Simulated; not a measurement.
## PtSe2 monolayer (1T): energy less the reference against strain, fitted and tested on a withheld row

System: PtSe2 monolayer (1T), 1 Pt and 2 Se in the cell. From the study “PtSe2 monolayer (1T): modes against biaxial strain in the plane of the sheet”.

Method: DFT PBE, scalar-relativistic, plane waves, PAW; PAW set soft_1. Settings shared by all rows: cutoff 420 eV. Spin-orbit coupling is left out, which can matter for the heavy elements here. The starting cell was built on a prototype and not taken from a measurement. Only the zone centre was solved, so an instability at another wavevector cannot show here.

Energies are extrapolated to zero smearing, and E0 is that at rest; the cell is clamped and the atoms are relaxed.

The table, with one value held back:

```
strain (%)  energy less the reference (meV/atom)
        -3                                 21.52
        -2                                  9.48
        -1                                  2.35
         0                                  0.00
         1                                  2.28
         2                                     ?
         3                                 20.04
         4                                 35.11
         5                                 54.01
```

**Question.** Choose a law, fit it, and give the withheld energy less the reference (strain = 2 %).

**Law.** Counted from rest, the energy starts with the square of the strain, and a cubic term holds the first anharmonic part. In symbols, E = c2 x² + c3 x³, x in %, with energy less the reference in meV/atom.

**Fit.** Least squares on 7 rows gives c2 = 2.3076 and c3 = -0.029081.

```
strain (%)  computed     fit  computed − fit
        -3     21.52  21.554          -0.034
        -2      9.48   9.463           0.017
        -1      2.35   2.337           0.013
         1      2.28   2.279           0.001
         3     20.04  19.983           0.057
         4     35.11  35.060           0.050
         5     54.01  54.055          -0.045
```

The cubic term is negative, so stretching costs less than compression of the same size.

**Prediction.** At strain = 2 % the law predicts 8.998 meV/atom. The computed value is 9.03 meV/atom, 0.032 above the prediction. The row lies between fitted rows, so this is an interpolation. The miss is about equal to the rms residual of the fit, 0.036.

Wall times in the study that this comes from, which may hold more runs than are used here (PBE, PtSe2, 3 atoms, cutoff 420 eV), all on 4 threads of Arm Neoverse V2, shared host:

| run | k-mesh | runs | wall time |
| --- | --- | --- | --- |
| cell relaxation | 6×6×1 | 1 | 7.7 s |
| cell relaxation | 9×9×1 | 2 | 9.1 to 11 s each |
| DFPT phonons | 9×9×1 | 9 | 48 to 56 s each |
| relaxation of atoms | 9×9×1 | 8 | 8 to 9.8 s each |

[Logs are printed without paths, hosts, clocks, repeated set-up lines and the standing remarks that a program may print on its own settings, such as how far it seeks lower states.]

[Hosts, paths, dates, database ids (printed as entryN), source tags and the programs' standing remarks are cut or masked in the printed files.]
